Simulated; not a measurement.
# Gate voltage at the highest density: 2H-TiCl2 monolayer

A layer charged from one gate needs a voltage that grows with the carrier density; the slope is e over the total capacitance.

**Method.** Plane waves with PAW datasets (the program's set soft_2), r2SCAN-D4; isolated slab, charged sheet 4 Å from the outer atoms behind model barriers, atoms held, Fermi-Dirac smearing of 0.02585 eV. The voltage is that of the gate against the layer's Fermi level, from the uncharged case, which has a gap of 1.05 eV.

```
  run  added electrons (10¹³ per cm²)  gate voltage (V)
run 1                           −1.00             −1.10
run 2                           −2.00             −1.74
run 3                           −4.00             −3.00
run 4                           −7.00             −4.87
run 5                          −11.00                 ?
```

**Question.** What value belongs in the row marked “?”, and how far can the other rows tell?

A least-squares line through the 4 rows shown has slope 0.6279 and intercept −0.4799; no row lies more than 0.01 V off it. The capacitance is 1.602/0.6279 = 2.55 µF/cm², against 2.21 µF/cm² for plates 4 Å apart in vacuum; it is the larger, as where the added charge has its centre outside the outer atoms (not examined here). The intercept is mostly the shift of the Fermi level from inside the gap to the band edge. At −11.00 it gives 0.6279 × (−11.00) + (−0.4799) = −7.39 V, beyond the rows fitted. Rounding and scatter of the rows alone allow about ±0.021 V there.

The run itself gives −7.35 V: a miss of +0.04 V, or 0.5 % of the value. The capacitance rises a little towards the highest density.

Caveats: The gates are model sheets, not atoms, and low densities sample few k-points.

Wall times in the study that this comes from, which may hold more runs than are used here (r2SCAN-D4, TiCl2, 3 atoms, cutoff 500 eV), all on 4 threads of Arm Neoverse V1, shared host:

| run | charge | k-mesh | wall time |
| --- | --- | --- | --- |
| cell relaxation | 0 | 12×12×1 | 48 s |
| SCF, bands and DOS | 0 | 48×48×1 | 1.8 min |
| SCF and bands | +0.009185 | 48×48×1 | 1.7 min |
| SCF and bands | +0.018369 | 48×48×1 | 1.8 min |
| SCF and bands | +0.036739 | 48×48×1 | 1.8 min |
| SCF and bands | +0.064292 | 48×48×1 | 1.8 min |
| SCF and bands | +0.101031 | 48×48×1 | 1.9 min |
| SCF, bands and DOS | -0.018369 | 48×48×1 | 1.7 min |
| SCF, bands and DOS | -0.055108 | 48×48×1 | 1.9 min |
| relaxation of atoms | -0.055108 | 18×18×1 | 50 s |
| relaxation of atoms | -0.018369 | 18×18×1 | 41 s |

[Logs are printed without paths, hosts, clocks, repeated set-up lines and the standing remarks that a program may print on its own settings, such as how far it seeks lower states.]
